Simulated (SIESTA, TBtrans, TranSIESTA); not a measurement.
# two Al(111) faces with their outer planes 4.3 Å apart: electron transport, part 3 of 3

Wanted: T(E) and the current-voltage curve of two Al(111) faces with their outer planes 4.3 Å apart. The current runs along the third cell vector; the first and last atoms are layers of the leads.

SIESTA 5.4.2, TranSIESTA 5.4.2 and TBtrans 5.4.2; LDA, numerical atomic orbitals (DZP), PseudoDojo norm-conserving files converted to PSML; Green functions with half-infinite leads (the session's first sound run).

So far, transmission at the Fermi level: step 4 (transmission at zero bias, case first run) 0.226. Also open channels of the lead: step 4 1.34.

### Step 6. The junction at zero bias: eta = 0.001

Level of this step: LDA, numerical atomic orbitals (DZP), PseudoDojo norm-conserving files converted to PSML; open system by non-equilibrium Green functions (TranSIESTA).

Changed here: eta 0.001 eV. The broadening keeps the self-energies finite; too much of it smears T(E).

Input file DEV.fdf:

```
SystemLabel DEV
NumberOfAtoms 12
NumberOfSpecies 1
%block ChemicalSpeciesLabel
  1 13 Al
%endblock ChemicalSpeciesLabel
LatticeConstant 1.0 Ang
%block LatticeVectors
  2.856711 0.000000 0.000000
  1.428356 2.473985 0.000000
  0.000000 0.000000 29.957446
%endblock LatticeVectors
AtomicCoordinatesFormat Ang
%block AtomicCoordinatesAndAtomicSpecies
  0.000000 0.000000 1.166248 1
  1.428356 0.824662 3.498743 1
  2.856711 1.649323 5.831238 1
  0.000000 0.000000 8.163733 1
  1.428356 0.824662 10.496228 1
  2.856711 1.649323 12.828723 1
  0.000000 0.000000 17.128723 1
  1.428356 0.824662 19.461218 1
  2.856711 1.649323 21.793713 1
  0.000000 0.000000 24.126208 1
  1.428356 0.824662 26.458703 1
  2.856711 1.649323 28.791198 1
%endblock AtomicCoordinatesAndAtomicSpecies
XC.Functional LDA
XC.Authors PW92
PAO.BasisSize DZP
PAO.EnergyShift 0.01 Ry
PAO.SplitNorm 0.15
Mesh.Cutoff 250 Ry
ElectronicTemperature 300 K
Spin non-polarized
MaxSCFIterations 200
SCF.MustConverge true
SCF.DM.Tolerance 0.002
SCF.H.Tolerance 0.03 eV
TS.SCF.DM.Tolerance 0.0001
TS.SCF.H.Tolerance 2.205e-04 Ry
SCF.Mixer.Method Pulay
SCF.Mixer.Weight 0.05
SCF.Mixer.History 10
WriteMullikenPop 1
%block kgrid.MonkhorstPack
  10 0 0 0.0
  0 10 0 0.0
  0 0 2 0.0
%endblock kgrid.MonkhorstPack
%block TS.Elecs
  Left
  Right
%endblock TS.Elecs
%block TS.Elec.Left
  HS ELEC.TSHS
  DM-init bulk
  chemical-potential Left
  semi-inf-direction -A3
  electrode-position 1
  bulk true
  Eta 0.001 eV
  Out-of-core true
  tbt.Out-of-core false
%endblock TS.Elec.Left
%block TS.Elec.Right
  HS ELEC.TSHS
  DM-init bulk
  chemical-potential Right
  semi-inf-direction +A3
  electrode-position end -1
  bulk true
  Eta 0.001 eV
  Out-of-core true
  tbt.Out-of-core false
%endblock TS.Elec.Right
%block TS.ChemPots
  Left
  Right
%endblock TS.ChemPots
%block TS.ChemPot.Left
  mu V/2
  contour.eq
    begin
      C-Left
      T-Left
    end
%endblock TS.ChemPot.Left
%block TS.Contour.C-Left
  part circle
  from -30.0 eV + V/2 to -10 kT + V/2
  points 25
  method g-legendre
%endblock TS.Contour.C-Left
%block TS.Contour.T-Left
  part tail
  from prev to inf
  points 10
  method g-fermi
%endblock TS.Contour.T-Left
%block TS.ChemPot.Right
  mu -V/2
  contour.eq
    begin
      C-Right
      T-Right
    end
%endblock TS.ChemPot.Right
%block TS.Contour.C-Right
  part circle
  from -30.0 eV - V/2 to -10 kT - V/2
  points 25
  method g-legendre
%endblock TS.Contour.C-Right
%block TS.Contour.T-Right
  part tail
  from prev to inf
  points 10
  method g-fermi
%endblock TS.Contour.T-Right
TS.Elecs.Neglect.Principal true
TS.Contours.Eq.Pole 2.5 eV
%block TS.Contours.nEq
  neq
%endblock TS.Contours.nEq
%block TS.Contour.nEq.neq
  part line
  from -|V|/2 - 5 kT to |V|/2 + 5 kT
  delta 0.02 eV
  method mid-rule
%endblock TS.Contour.nEq.neq
Diag.ParallelOverK true
SaveElectrostaticPotential true
DM.UseSaveDM true
SolutionMethod transiesta
TS.Voltage 0 eV
TS.SCF.dQ.Converge false
TS.Contours.nEq.Eta 0.005 eV
```

Run with:

```bash
$ OMP_NUM_THREADS=1 mpirun -n 4 siesta DEV.fdf > main.v0.scf0.out
```

The program printed:

```text
[...]
initatomlists: Number of atoms, orbitals, and projectors:     12   156   216
siesta: k-grid: Number of k-points = 116
ts: Voltage                                         =    0.0000 Volts
Attempting to read DM, EDM from TSDE file... Failed...
Attempting to read DM from file... Failed...
InitMesh: MESH = 24 x 24 x 288 = 165888
[...]
iscf     Eharris(eV)        E_KS(eV)     FreeEng(eV)     dDmax    Ef(eV) dHmax(eV)
[...]
ts-scf:   28     -970.193976     -970.192975     -970.192975  0.000136 -5.011327  0.003037
[...]
ts-scf:   30     -970.197598     -970.195224     -970.195224  0.000090 -5.011327  0.004789
ts-q:    17.043     8.038     0.960     8.038     0.960  0.570E-03
ts-scf:   31     -970.195040     -970.195134     -970.195134  0.000042 -5.011327  0.002503
[...]
SCF Convergence by DM+H criterion
max |DM_out - DM_in|         :     0.0000423485
max |H_out - H_in|      (eV) :     0.0025031043
     Q(TS) - Q(dev)          :     0.0005697882
SCF cycle converged after 31 iterations
Total charge                  [Q]  :     36.00057
Excess charge                [dQ]  :  5.69788E-04
siesta:         Total =    -769.694142
siesta:         Fermi =      -5.011327
Job completed
```

The job ended after 2 min (4 MPI ranks of Arm Neoverse V1, shared host; peak memory 0.92 GiB).

The open region is not held to a fixed charge; it ends 5.7e-4 electron over neutrality, which is small.

### Step 7. T(E) at 0 V: eta = 0.001

This step: LDA, numerical atomic orbitals (DZP), PseudoDojo norm-conserving files converted to PSML; open system by non-equilibrium Green functions (TBtrans 5.4.2).

Input file TBT.fdf:

```
TS.Voltage 0 eV
%block TBT.k
  18 0 0 0.0
  0 18 0 0.0
  0 0 1 0.0
%endblock TBT.k
%block TBT.Contour.line
  from -1.02 eV to 1.02 eV
  delta 0.04 eV
  method mid-rule
%endblock TBT.Contour.line
TBT.T.Bulk true
TBT.DOS.Gf true
TBT.T.Eig 0
TBT.Elecs.Eta 0.001 eV
%include DEV.fdf
```

Run with:

```bash
$ OMP_NUM_THREADS=1 mpirun -n 4 tbtrans TBT.fdf > main.v0.tbt0.out
```

The program printed:

```text
[set-up: chosen lines alone; mixer, timer, moment and ruler lines and repeats of a warning are left out throughout]
                           *  WELCOME TO TBtrans  *
reinit: Reading from file TBT.fdf
reinit: System Label: DEV
tbt: Number of transport k-points = 164
tbt: Electronic temperature (reference)             =  300.0000 K
tbt: No applied bias
tbt:           >> Electrodes <<
tbt: >> Left
tbt:   Chemical shift                               =    0.000000 eV
tbt:   Electronic temperature                       =  300.000000 K
[...]
Overlap          :  S(37,6368)|@R=2 =   0.00
 Right principal cell is extending out with 384 elements:
    Atom 1 connects with atom 3
    Orbital 11 connects with orbital 37
    Hamiltonian value: |H(11,9826)|@R=-2 =  0.647E-07 eV
    Overlap          :  S(11,9826)|@R=-2 =   0.00
Region (6): [A]-device
  [ 4 -- 9 ]
  [ 1 -- 3 ]
  [ 4 -- 6 ]
  [ 10 -- 12 ]
  [ 7 -- 9 ]
Region (3): [TRI] device region
tbt: [memory] sum of electrode and sparse: 8.482 MB
tbt: Estimated file size of DEV.TBT.nc: 5.083 MB
[...]
Currents (ensure entire Fermi function window):
Left -> Right, V [V] / I [A]:  0.00000     V /  0.00000     A
Left -> Right, V [V] / P [W]:  0.00000     V /  0.00000     W
```

It took 22 s on 4 MPI ranks; peak memory 0.23 GiB.

Numbers from this step:

```yaml
open_channels_of_the_lead: 1.335
conductance: 0.2283 G₀
```

One spin. The transmission by energy, zero at the Fermi level:

| energy (eV) | transmission |
| --- | --- |
| -1.000 | 0.170 |
| -0.920 | 0.184 |
| -0.880 | 0.196 |
| -0.800 | 0.197 |
| -0.720 | 0.203 |
| -0.640 | 0.218 |
| -0.600 | 0.220 |
| -0.520 | 0.241 |
| -0.440 | 0.204 |
| -0.360 | 0.201 |
| -0.320 | 0.204 |
| -0.240 | 0.209 |
| -0.160 | 0.219 |
| -0.120 | 0.218 |
| -0.040 | 0.227 |
| 0.000 | 0.227 |
| 0.040 | 0.229 |
| 0.120 | 0.272 |
| 0.160 | 0.244 |
| 0.240 | 0.256 |
| 0.320 | 0.266 |
| 0.360 | 0.272 |
| 0.440 | 0.285 |
| 0.520 | 0.296 |
| 0.600 | 0.302 |
| 0.640 | 0.305 |
| 0.720 | 0.297 |
| 0.800 | 0.302 |
| 0.880 | 0.305 |
| 0.920 | 0.316 |
| 1.000 | 0.313 |

The conductance is 0.228 G0, within 0.5 % of that of the case first run. Per area that is a resistance of 0.00400 Ω µm², or 3.32 fΩ m² once the contact resistance of the lead's 1.341 channels (thermal mean) is taken off.

### Step 8. Current against voltage

This step: LDA, numerical atomic orbitals (DZP), PseudoDojo norm-conserving files converted to PSML; open system by non-equilibrium Green functions (SIESTA post-processed).

The currents of all voltages are gathered, beside the estimate that a fixed zero-bias T(E) would give.

Current through one cell, both spins against bias:

| bias (V) | self-consistent (μA) | from the zero-bias transmission (μA) |
| --- | --- | --- |
| 0.000 | 0 | 0 |
| 0.250 | 4.42 | 4.48 |
| 0.500 | 8.82 | 9.01 |

### Step 9. Results

* conductance, first run: 0.228 G₀
* conductance, eta 0.001 eV: 0.228 G₀
* current at 0.5 V, eta 0.001 eV: 8.82 μA

The zero-bias conductance is 0.228 G0; for this first case no current-voltage curve was obtained, because fewer than two biased runs ended. In the case first run the junction passes 17 % of what the lead's channels allow. At 0.5 V the self-consistent current is 0.98 times what the zero-bias transmission gives. The geometry stands as built, unrelaxed. The transverse mesh and the energy step were not refined, so the conductance is not shown to be converged. TranSIESTA warns that the electrodes have fewer than the 20 k-points along the current that it recommends. Of the session's 12 records, 5 are not shown: repeated electrode runs and relaxations, cycles of the same form as earlier ones, some side tests of settings, or summaries that rest on unsound runs.

[Logs are printed without paths, hosts, clocks, repeated set-up lines and the standing remarks that a program may print on its own settings, such as how far it seeks lower states.]

[Hosts, paths, dates, database ids (printed as entryN), source tags and the programs' standing remarks are cut or masked in the printed files.]

[The hand estimate by Mott's formula is printed only where it lies within 25 % of the full integral.]
